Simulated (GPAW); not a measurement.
# BN in line between two Pb chains: current against bias, fitted and tested on a withheld row

System: BN in line between two Pb chains, 12 Pb, 1 B and 1 N in the cell. Cell as run: a = 9.000, b = 9.000, c = 37.425 Å, angles 90.0, 90.0, 90.0°, 14 atoms. From the study “BN in line between two Pb chains: relaxation, then transmission at several levels”.

Method: GPAW LCAO, PAW setups; relaxation of the junction within the symmetry of its start, lead ends held; GPAW LCAO, PAW setups; Landauer transmission from Green's functions with principal layers (ASE), zero bias (GPAW 26.7.0). Settings shared by all rows: DZP basis, PBE, grid spacing 0.18 Å, smearing width 0.1 eV, energies (-2, 2, 0.025) eV, broadening 0.0001 eV, 1×1×2 SCF mesh, 13 k-points along the leads, period 8.7 Å, temperature 300 K. The leads kept an estimated spacing and the cell its length, so the junction may be under some tension or compression. The geometry comes from the orbital basis, which tends to overbind, and kept the symmetry of the start, so a structure of lower symmetry may lie lower. Spin-orbit coupling is left out, which matters for the heavy atoms here. The currents use the zero-bias T(E) throughout, which holds only while the bias is small against the distance to the nearest feature.

Current through one cell, from the zero-bias transmission. not self-consistent under bias; the bias window is split evenly.

Computed values, one withheld:

```
bias (V)  current (μA)
     0.1           9.0
     0.2          18.0
     0.5             ?
       1          78.2
     1.5         103.3
       2         121.5
```

**Question.** Fit the rows given and predict the current at bias = 0.5 V.

**Law.** With a transmission fixed at zero bias and a window split evenly, the current is odd in the bias: the first term is the conductance and the next ones follow the change of the transmission across the window. In symbols, I = c1 V + c3 V³ + c5 V⁵, with current in μA.

**Fit.** Least squares on 5 rows gives c1 = 88.465, c3 = -11.08 and c5 = 1.0383.

```
bias (V)  computed     fit  computed − fit
     0.1       9.0    8.84            0.16
     0.2      18.0   17.60            0.40
       1      78.2   78.42           -0.22
     1.5     103.3  103.19            0.11
       2     121.5  121.52           -0.02
```

In this fit the linear term is a conductance of 1.14 G₀ (G₀ = 77.48 μS).

**Prediction.** At bias = 0.5 V the law predicts 42.88 μA. The computed value is 43.2 μA, 0.32 above the prediction (0.7 % of it). The row lies between fitted rows, so this is an interpolation. The miss is 1.4 times the rms residual of the fit, 0.22.

Measured cost: 2.1 min on 1 thread of Intel Xeon Platinum 8488C (Sapphire Rapids), shared host (GPAW, transmission, PBE, LCAO, BPb12N, 14 atoms, k-mesh 1×1×2, basis dzp, transverse mesh 1×1).

[Logs are printed without paths, hosts, clocks, repeated set-up lines and the standing remarks that a program may print on its own settings, such as how far it seeks lower states.]

[Hosts, paths, dates, database ids (printed as entryN), source tags and the programs' standing remarks are cut or masked in the printed files.]
